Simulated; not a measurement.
## How settings change the result for Zr2CO2 MXene, 4 layers (80 atoms)

One fixed geometry of Zr2CO2 MXene, 4 layers (80 atoms) is solved on a ladder of settings. A setting counts as converged where the r.m.s. difference of forces stays under 1 % of the r.m.s. force.

Calculated with an electronic-structure code; Kohn-Sham DFT, PBE+D4, PAW (set soft_2), plane waves.

### 1. Set-up

The cell holds 80 atoms: 16 C, 32 Zr and 32 O. Its edges and angles: a = 6.752 Å, b = 6.752 Å, c = 40.780 Å, α = 90.0°, β = 90.0°, γ = 120.0°. It derives from Zr2CO2 (Zr2CO2 MXene). 4 layers of Zr2CO2 MXene (a = 3.31 Å), 2 x 2 cells, biaxial strain +2 %, every second layer slid by 0.833 of a1 + 2 a2; facing planes 2.84, 2.72, 2.82 Å apart; 14 Å of vacuum. Regions: layer 1, 20 atoms (4 C, 8 Zr and 8 O); layer 2, 20 atoms (4 C, 8 Zr and 8 O); layer 3, 20 atoms (4 C, 8 Zr and 8 O); layer 4, 20 atoms (4 C, 8 Zr and 8 O). Vacuum lies along c.

What the set-up can't give: The cell is under 6 Å thick along two periodic directions, so every atom has periodic images of itself close by, which move with it. Beside vacuum, support functions can miss their usual error bounds without a warning.

### 2. Plane-wave single point

The first run fixes the reference, at a cutoff of 420 eV.

The input, input.yaml:

```yaml
crystal:
  lattice:
    - [6.7524, 0.0, 0.0]
    - [-3.3762, 5.84775, 0.0]
    - [0.0, 0.0, 40.78]
  atoms:
    - { symbol: C, position: [0.00404, 0.00017, 0.22835] }
    - { symbol: Zr, position: [0.16704, 0.33497, 0.26193] }
    - { symbol: Zr, position: [0.33202, 0.1635, 0.19448] }
    - { symbol: O, position: [0.33551, 0.16654, 0.28419] }
    - { symbol: O, position: [0.16881, 0.33586, 0.17151] }
    - { symbol: C, position: [0.00351, 0.50165, 0.2282] }
    - { symbol: Zr, position: [0.16715, 0.83519, 0.26144] }
    - { symbol: Zr, position: [0.33121, 0.66489, 0.19415] }
    - { symbol: O, position: [0.33593, 0.66698, 0.28433] }
    - { symbol: O, position: [0.16337, 0.83428, 0.17136] }
    - { symbol: C, position: [0.49751, 0.99558, 0.2283] }
    - { symbol: Zr, position: [0.6677, 0.33459, 0.26154] }
    - { symbol: Zr, position: [0.83174, 0.16714, 0.19407] }
    - { symbol: O, position: [0.83438, 0.1682, 0.28441] }
    - { symbol: O, position: [0.66602, 0.33446, 0.17153] }
    - { symbol: C, position: [0.49717, 0.49893, 0.22794] }
    - { symbol: Zr, position: [0.66697, 0.83423, 0.26152] }
    - { symbol: Zr, position: [0.83586, 0.66864, 0.19466] }
    - { symbol: O, position: [0.83563, 0.66683, 0.28463] }
    - { symbol: O, position: [0.66606, 0.83417, 0.17211] }
    - { symbol: C, position: [0.41599, 0.83439, 0.41044] }
    - { symbol: Zr, position: [0.58322, 0.16542, 0.44427] }
    - { symbol: Zr, position: [0.75499, 0.00208, 0.37657] }
    - { symbol: O, position: [0.74777, 0.99861, 0.46665] }
    - { symbol: O, position: [0.58488, 0.16765, 0.35418] }
    - { symbol: C, position: [0.41912, 0.33649, 0.41034] }
    - { symbol: Zr, position: [0.58487, 0.66828, 0.44432] }
    - { symbol: Zr, position: [0.74906, 0.50003, 0.37668] }
    - { symbol: O, position: [0.75046, 0.5016, 0.4668] }
    - { symbol: O, position: [0.5821, 0.66482, 0.35355] }
    - { symbol: C, position: [0.91777, 0.83457, 0.41046] }
    - { symbol: Zr, position: [0.08189, 0.1645, 0.44395] }
    - { symbol: Zr, position: [0.25231, 0.99905, 0.37638] }
    - { symbol: O, position: [0.2514, 0.00298, 0.46664] }
    - { symbol: O, position: [0.0819, 0.16599, 0.35389] }
    - { symbol: C, position: [0.91632, 0.33347, 0.4104] }
    - { symbol: Zr, position: [0.08351, 0.66744, 0.44408] }
    - { symbol: Zr, position: [0.24968, 0.50104, 0.37694] }
    - { symbol: O, position: [0.25213, 0.50164, 0.46707] }
    - { symbol: O, position: [0.08154, 0.66179, 0.35393] }
    - { symbol: C, position: [0.99981, 0.00213, 0.59003] }
    - { symbol: Zr, position: [0.16633, 0.33536, 0.62304] }
    - { symbol: Zr, position: [0.33231, 0.16612, 0.55683] }
    - { symbol: O, position: [0.3352, 0.16705, 0.64627] }
    - { symbol: O, position: [0.16737, 0.33307, 0.53344] }
    - { symbol: C, position: [0.99978, 0.5004, 0.58992] }
    - { symbol: Zr, position: [0.16479, 0.8338, 0.62335] }
    - { symbol: Zr, position: [0.33586, 0.66663, 0.55621] }
    - { symbol: O, position: [0.33681, 0.66889, 0.64645] }
    - { symbol: O, position: [0.16558, 0.83403, 0.53344] }
    - { symbol: C, position: [0.50258, 0.00105, 0.58997] }
    - { symbol: Zr, position: [0.66503, 0.33369, 0.62305] }
    - { symbol: Zr, position: [0.83208, 0.16468, 0.5566] }
    - { symbol: O, position: [0.83558, 0.16935, 0.64616] }
    - { symbol: O, position: [0.66712, 0.33436, 0.53345] }
    - { symbol: C, position: [0.50152, 0.50295, 0.5899] }
    - { symbol: Zr, position: [0.66344, 0.82998, 0.62355] }
    - { symbol: Zr, position: [0.83071, 0.66557, 0.5564] }
    - { symbol: O, position: [0.83484, 0.66636, 0.64631] }
    - { symbol: O, position: [0.66822, 0.83158, 0.53343] }
    - { symbol: C, position: [0.41745, 0.83622, 0.77226] }
    - { symbol: Zr, position: [0.58213, 0.16539, 0.80531] }
    - { symbol: Zr, position: [0.75275, 0.00396, 0.73857] }
    - { symbol: O, position: [0.75024, 0.99855, 0.82844] }
    - { symbol: O, position: [0.58166, 0.16736, 0.71563] }
    - { symbol: C, position: [0.41723, 0.33144, 0.77171] }
    - { symbol: Zr, position: [0.58325, 0.6654, 0.80581] }
    - { symbol: Zr, position: [0.75025, 0.50085, 0.73901] }
    - { symbol: O, position: [0.75347, 0.5016, 0.82777] }
    - { symbol: O, position: [0.58245, 0.6634, 0.71549] }
    - { symbol: C, position: [0.91784, 0.83524, 0.77208] }
    - { symbol: Zr, position: [0.08275, 0.16953, 0.80525] }
    - { symbol: Zr, position: [0.24857, 0.9995, 0.73818] }
    - { symbol: O, position: [0.24886, 0.99935, 0.82803] }
    - { symbol: O, position: [0.0821, 0.1649, 0.71491] }
    - { symbol: C, position: [0.91912, 0.333, 0.77168] }
    - { symbol: Zr, position: [0.08448, 0.66768, 0.80599] }
    - { symbol: Zr, position: [0.253, 0.50259, 0.73823] }
    - { symbol: O, position: [0.25314, 0.50277, 0.82837] }
    - { symbol: O, position: [0.08331, 0.66641, 0.71548] }
kpoints:
  mp_grid: { grid: [2, 2, 1] }
hamiltonian:
  xc: pbe
  dispersion: d4
scf:
  occupations: { method: fermi_dirac, width: 0.025 }
output:
  forces: true
  populations: true
  dos:
    method: { smearing: { sigma: 0.15 } }
    de: 0.1
    projected:
      site_lists:
        C: [C]
        O: [O]
        Zr: [Zr]
        layer_1: [0, 1, 2, 3, 4, 5, 6, 7, 8, 9, 10, 11, 12, 13, 14, 15, 16, 17, 18, 19]
        layer_2: [20, 21, 22, 23, 24, 25, 26, 27, 28, 29, 30, 31, 32, 33, 34, 35, 36, 37, 38, 39]
        layer_3: [40, 41, 42, 43, 44, 45, 46, 47, 48, 49, 50, 51, 52, 53, 54, 55, 56, 57, 58, 59]
        layer_4: [60, 61, 62, 63, 64, 65, 66, 67, 68, 69, 70, 71, 72, 73, 74, 75, 76, 77, 78, 79]
  eigenvalues: true
  write_density: true
  write_potential: true
  volumetric_format: npy
```

The run is started by

```console
$ dft run input.yaml --threads 4 --pin off --max-ram 8192MiB --backend cpu --events-out ev --progress --plain --runs-dir out
```

Numbers of over 12 decimals in the logs are rounded to 6 here.

What it wrote:

```text
Engine: dft, aarch64-unknown-linux-gnu
Pseudopotentials: kind: paw
Pseudopotential: C, paw, valence charge 4, recommended cutoff 420 eV (normal), C.paw
Pseudopotential: Zr, paw, valence charge 12, recommended cutoff 420 eV (normal), Zr.paw
Pseudopotential: O, paw, valence charge 6, recommended cutoff 420 eV (normal), O.paw
Functional definition: PBE
  parameter kappa = 0.804
  parameter beta = 0.066725
  exchange = pbe_x(kappa = kappa, mu = beta*pi^2/3)
  correlation = pbe_c(beta = beta)
Crystal: 80 atoms, lattice volume = 1610.253 Å³
Basis set: ecut = 420 eV, 31517 PW (Γ), exchange–correlation on 96×96×576 points (8 copies of the dense FFT grid, shifted against one another)
Bands: 400, of which v1, the nominal top of the filled ones, is band 320 counted from 1 (319 counted from 0)
Symmetry: 1 space group operations
Space group: P1 (ITA 1), of the structure as read, at distance tolerance 1.2e-4 Å
k-points: 4
Non-local potential: C, projectors of the file, l = 0: 2, l = 1: 2, l = 2: 1
Non-local potential: Zr, projectors of the file, l = 0: 3, l = 1: 2, l = 2: 2, l = 3: 2
Non-local potential: O, projectors of the file, l = 0: 2, l = 1: 2, l = 2: 1
PAW form: soft (Blöchl's): semilocal exchange-correlation on the pseudo side does not see the compensation charge
PAW one-centre angular grid: C, 110 points (default); XC on 64 Gauss nodes
PAW one-centre angular grid: Zr, 590 points (default); XC on 64 Gauss nodes
PAW one-centre angular grid: O, 110 points (default); XC on 64 Gauss nodes
Initial density: superposition of atomic densities (neutral atoms: chi_scale 0, normalization atom), corrected by the library's trained network
Initial wavefunctions: pseudopotential atomic-orbital guess
Functional: x = pbe(κ = 0.804, μ = 0.219515), c = pbe(β = 0.066725)
SCF iter   1: F=—  HF=-156165.290913 eV  |F-HF|=—  |Δ(HF+E_count)|=         —  Δρ=5.53e-3  dr2=7.91e-1  ethr=1.77e-3  ⟨swp⟩=5.5  Hψ=6046  notcnv=0  defer=151
preconditioner: auto → Resta (q_TF=auto, 2.339 Å⁻¹)  ε∞=4.9  [insulator: Δε(μ)=1.041 eV  Ē_g=9.199 eV  σ=0.025 eV  W_gap=1.00  n_scr=384 (ndim 8)  ℏωp=18.1 eV  f_vac=0.318  D(μ)=0.00/eV (n_scr^D=0)  ε∞_Penn≈4.9  vacuum switching on, ρ_ref=6.1e-3 e/Å³]
SCF iter   2: F=—  HF=-156165.168100 eV  |F-HF|=—  |Δ(HF+E_count)|=   1.23e-1  Δρ=2.16e-3  dr2=6.62e-2  ethr=1.24e-4  ⟨swp⟩=2.0  Hψ=2524  notcnv=0  defer=276
SCF iter   3: F=—  HF=-156165.161727 eV  |F-HF|=—  |Δ(HF+E_count)|=   6.37e-3  Δρ=1.12e-3  dr2=2.34e-2  ethr=1.03e-5  ⟨swp⟩=2.0  Hψ=1992  notcnv=0  defer=276
SCF iter   4: F=—  HF=-156165.163651 eV  |F-HF|=—  |Δ(HF+E_count)|=   1.92e-3  Δρ=8.58e-4  dr2=2.00e-2  ethr=3.65e-6  ⟨swp⟩=2.2  Hψ=2128  notcnv=0  defer=276
SCF iter   5: F=—  HF=-156165.161279 eV  |F-HF|=—  |Δ(HF+E_count)|=   2.37e-3  Δρ=1.78e-4  dr2=5.26e-4  ethr=3.13e-6  ⟨swp⟩=2.2  Hψ=2102  notcnv=0  defer=276
SCF iter   6: F=—  HF=-156165.161371 eV  |F-HF|=—  |Δ(HF+E_count)|=   9.20e-5  Δρ=1.55e-4  dr2=5.25e-4  ethr=8.23e-8  ⟨swp⟩=3.0  Hψ=2499  notcnv=0  defer=276
SCF iter   7: F=—  HF=-156165.161325 eV  |F-HF|=—  |Δ(HF+E_count)|=   4.54e-5  Δρ=4.79e-5  dr2=5.28e-5  ethr=8.21e-8  ⟨swp⟩=2.0  Hψ=2076  notcnv=0  defer=276
SCF iter   8: F=—  HF=-156165.161417 eV  |F-HF|=—  |Δ(HF+E_count)|=   9.18e-5  Δρ=1.37e-5  dr2=5.74e-6  ethr=8.24e-9  ⟨swp⟩=2.0  Hψ=2024  notcnv=0  defer=276
SCF iter   9: F=—  HF=-156165.161418 eV  |F-HF|=—  |Δ(HF+E_count)|=   6.72e-7  Δρ=1.48e-5  dr2=5.32e-6  ethr=8.96e-10  ⟨swp⟩=2.2  Hψ=2094  notcnv=0  defer=276
SCF iter  10: F=—  HF=-156165.161417 eV  |F-HF|=—  |Δ(HF+E_count)|=   7.52e-7  Δρ=4.76e-6  dr2=6.45e-7  ethr=8.32e-10  ⟨swp⟩=2.0  Hψ=2150  notcnv=0  defer=276
SCF iter  11: F=—  HF=-156165.161417 eV  |F-HF|=—  |Δ(HF+E_count)|=   5.60e-8  Δρ=2.01e-6  dr2=1.38e-7  ethr=1.01e-10  ⟨swp⟩=2.8  Hψ=2179  notcnv=0  defer=276
SCF iter  12: F=-156165.161417 eV  HF=-156165.161417 eV  |F-HF|=1.89e-9  |Δ(HF+E_count)|=   1.25e-8  Δρ=6.43e-7  dr2=1.16e-8  ethr=1.56e-11  ⟨swp⟩=19.5  Hψ=13083  notcnv=0
SCF 1 converged in 12 iterations: F = -156165.161417 eV  dr2 = 1.16e-8
  greatest PAW one-centre occupation: 0.995 electrons in one spin orbital (limit 2), on the Zr atom at site 76 (counted from 0), in its partial waves of l = 0
WARN: The output density's exchange-correlation potential varies sharply where the density is thin. Do not read a vacuum level from v_tot or v_xc, or from such a field of the output density. On a cell that repeats whose density bears no net charge and no dipole along the vacuum's axis use v_es (v_loc + v_h of the components); [...]
SCF converged after 12 iterations
Free energy (F): -156165.161417 eV
Harris-Foulkes:  -156165.161417 eV  (|F-HF|=1.89e-9)
Internal energy: -156165.161417 eV  (E = F + TS)
E sigma→0 (E₀):  -156165.161417 eV
Entropy (-TS):   -0.000000 eV (-0.000 meV/atom)
Fermi energy:    6.444944 eV
--- Per-component energies (eV) ---
  E_band       = -6787.080702
  E_kinetic    = 17630.437921
  E_local      = -553646.833774  (includes V_loc(G=0)·N_el)
  E_nonlocal   = 4403.396425
  E_hartree    = 269341.526381
  E_xc         = -8330.115733
  E_vxc        = -10107.748984  (∫ρ·V_xc dr)
  E_paw        = -101119.034411  (= ΣΔE_a)
  E_vpaw       = -3749.457084  (= ΣTr[D̂ρ^β])
  E_aug_tail   = 0.078382  (compensation charges beyond the density's cutoff)
  E_ewald      = 215569.289551
  E_disp       = -13.906159  (pairwise vdW)
  E_smearing   = -0.000000  (= −TS)
  E_closure    = -0.000000  (closes the sum)
  Σ components = -156165.161417   (vs F -156165.161417, Δ=0.00e0)
--- Forces (eV/Å), atoms counted from 1 ---
  atom   1  C     -0.22572461    -0.05636558    -0.20171227
  atom   2  Zr     0.14842203     0.01077123     0.69342215
  atom   3  Zr    -0.11551257     0.36809614    -0.65419841
  atom   4  O     -0.04280767     0.06036106    -0.52560142
  atom   5  O     -0.12919897    -0.22720283     0.63025686
  atom   6  C     -0.23547161    -0.14876714    -0.20003197
  atom   7  Zr     0.09122133    -0.09463556     0.96400617
  atom   8  Zr     0.19214831    -0.04707378    -0.49633537
  atom   9  O     -0.03131098    -0.02518887    -0.57949682
  atom  10  O      0.16223120    -0.06261949     0.61123439
  atom  11  C      0.11633639     0.37207723    -0.27612619
  atom  12  Zr    -0.07219779     0.01591808     0.89466718
  atom  13  Zr     0.06459092     0.03557049    -0.60174599
  atom  14  O     -0.03210020    -0.07350925    -0.68768571
[...]
atom  79  O     -0.08040798    -0.13061776    -0.57928839
  atom  80  O      0.06494040     0.02925476     0.78649217
  max |Σ_I F_I| component: 1.18e-5 eV/Å
--- Band table (eV) ---
  k-point 0: bands = ["-42.9104", "-42.8920", "-42.8852", "-42.8620", [... 384 levels ...], "10.0561", "10.0579", "10.0716", "10.0814", "10.0956", "10.0975", "10.1031", "10.1145", "10.1184", "10.1359", "10.1386", "10.1646"]
[...]
--- Löwdin populations: 80 sites ---
  site symbol       q [e]
     0      C      4.9257
     1     Zr     10.8008
     2     Zr     10.8015
[...]
79      O      6.6506
  spilling = 0.004099 (of n_electrons = 640.000000)
```

It took 3.2 min on 4 threads of Arm Neoverse V1, shared host; peak memory 6.5 GiB; 13 min of CPU time.

The program notes that it cut back its work space to fit the memory limit and the exchange-correlation potential is rough where the density is thin.

Numbers from this run:

| Item | Value |
| --- | --- |
| free energy | -156165.1614 eV |
| free energy per atom | -1952.0645 eV/atom |
| SCF cycles | 12 |
| r.m.s. force component | 0.4222 eV/Å |
| longest force | 1.284 eV/Å |
| Fermi energy | 6.445 eV |
| gap (highest filled to lowest empty level) | 0.8014 eV |
| potential in mid-vacuum, over the Fermi level | 5.014 eV |
| potential 4.5 Å over the upper face | 4.999 eV |
| potential 4.5 Å under the lower face | 5.032 eV |
| spilling of the projection | 0.004099 |

The r.m.s. force component of 0.42 eV/Å sets the scale for the differences below.

### 3. Support functions medium

With localised support functions most steps grow linearly with size, though the diagonalisation grows faster unless the density matrix is cut; this run measures error and cost at this size. Besides, the program derives a nominal cutoff of 464 eV for this run, against the reference's 420.

This step: Kohn-Sham DFT, PBE+D4, PAW (set soft_2), localised support functions (medium).

input.yaml, the sections that differ from step 2:

```yaml
scf:
  occupations: { method: fermi_dirac, width: 0.025 }
  eigensolver: { kind: { support_functions: { accuracy: medium } } }
  mixing: { beta: 0.2 }
  max_iter: 150
output:
  forces: true
  eigenvalues: true
# crystal, kpoints, hamiltonian: as in step 2
```

What it wrote:

```text
Warning: scf.eigensolver.kind.support_functions: disabling space-group detection — the functions' gradient is summed over unrotated k-points, so no spatial operation reduces the k-mesh or symmetrises the density; time reversal is kept, so that k and −k are solved as one point where they differ and the mesh holds both, and exact exchange and, on two spinor components, a DFT+U term hold to it where the run has them: [...]
Warning: basis.ecutwfc = 464 eV, auto-derived: no grid that the accuracy of the support functions lays serves the files at the lower one that their records recommend; a deck with other species or settings can derive another value
settings of this run that can trade accuracy for cost: scf.eigensolver.kind.support_functions [...]
[...]
Crystal: 80 atoms, lattice volume = 1610.253 Å³
Basis set: ecut = 464 eV, 36569 PW (Γ), exchange–correlation on 120×120×600 points (8 copies of the dense FFT grid, shifted against one another)
Bands: 384, of which v1, the nominal top of the filled ones, is band 320 counted from 1 (319 counted from 0)
Symmetry: 1 space group operations
k-points: 4
[...]
SCF iter   1: F=—  HF=-156239.130542 eV  |F-HF|=—  |Δ(HF+E_count)|=         —  Δρ=1.47e-1  dr2=4.43e2  ethr=1.00e-1
[...]
SCF iter  18: F=—  HF=-156165.439867 eV  |F-HF|=—  |Δ(HF+E_count)|=   9.67e-4  Δρ=1.33e-5  dr2=2.83e-6  ethr=8.68e-10  κ⁻¹=5.1e-5(r=7)
SCF iter  19: F=-156165.439866 eV  HF=-156165.439866 eV  |F-HF|=3.41e-7  |Δ(HF+E_count)|=   8.64e-7  Δρ=7.18e-6  dr2=7.83e-7  ethr=4.42e-10
SCF 1 converged in 19 iterations: F = -156165.458129 eV  dr2 = 7.83e-7
[...]
SCF converged after 19 iterations
Stability not checked: this state was not tested for a lower state beside it, because the mixer in use, unlike msr1, does not test its closes by its own steps (another_mixer; see scf.mixing.algorithm and scf.lower_state_search)
Free energy (F): -156165.458129 eV
[...]
Internal energy: -156165.458129 eV  (E = F + TS)
E sigma→0 (E₀):  -156165.458129 eV
Entropy (-TS):   -0.000000 eV (-0.000 meV/atom)
Fermi energy:    6.444893 eV
[...]
Σ components = -156165.458129   (vs F -156165.458129, Δ=0.00e0)
--- Forces (eV/Å), atoms counted from 1 ---
  atom   1  C     -0.22585488    -0.05618072    -0.20159906
  atom   2  Zr     0.14809287     0.01119863     0.69394368
  atom   3  Zr    -0.11534977     0.36751965    -0.65639402
  atom   4  O     -0.04256484     0.05995209    -0.52680075
[...]
atom  80  O      0.06490124     0.02956850     0.78769884
  max |Σ_I F_I| component: 3.70e-3 eV/Å
--- Band table (eV) ---
[...]
```

It took 9.3 min on 4 threads; peak memory 6.3 GiB.

The program notes that the band table was not solved further than the SCF left it and it switched symmetry off.

Keys that differ from the reference: support_functions.accuracy = "medium", scf.max_iter = 150 and scf.mixing.beta = 0.2.

Forces differ from the reference by 0.83 meV/Å r.m.s., 0.20 % of their size, well within a tolerance of 1 %; the energy by -3.7 meV/atom. It took 9.3 min and 19 cycles; the reference's time can't be set against it, since the two runs asked for unlike analyses.

[end of part 1 of 3]

[Logs are printed without paths, hosts, clocks, repeated set-up lines and the standing remarks that a program may print on its own settings, such as how far it seeks lower states.]

[Hosts, paths, dates, database ids (printed as entryN), source tags and the programs' standing remarks are cut or masked in the printed files.]
